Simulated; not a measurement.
Computed results, one entry a study.

```xyz
3
Lattice="0.000 3.213 3.213 3.213 0.000 3.213 3.213 3.213 0.000" Properties=species:S:1:pos:R:3 pbc="T T T" subject="SiHg2 (model cell, started as antifluorite): the cell at rest" method="DFT PBEsol, scalar-relativistic, plane waves, PAW" program="unnamed code" settings_of_one_run="cutoff 420 eV, 12×12×12 k-mesh, Methfessel-Paxton occupations, smearing width 0.15 eV" cost="3 runs, 13 s in all on 4 threads of Arm Neoverse V1, shared host (the runs of this entry)" notes="The structure was built from a prototype and need not be the compound’s stable phase. Spin-orbit coupling is left out, which can matter for the heavy elements here. The starting cell was built on a prototype and not taken from a measurement, so the phase need not exist." space_group_after_relaxation_within_0p01_a="Fm-3m" lattice_constant_a="6.427 Å" lattice_constant_b="6.427 Å" lattice_constant_c="6.427 Å" volume_per_atom="22.1 Å³"
Si    0.000    0.000    0.000
Hg    1.607    1.607    1.607
Hg    4.820    4.820    4.820
```

[Logs are printed without paths, hosts, clocks, repeated set-up lines and the standing remarks that a program may print on its own settings, such as how far it seeks lower states.]

[Hosts, paths, dates, database ids (printed as entryN), source tags and the programs' standing remarks are cut or masked in the printed files.]
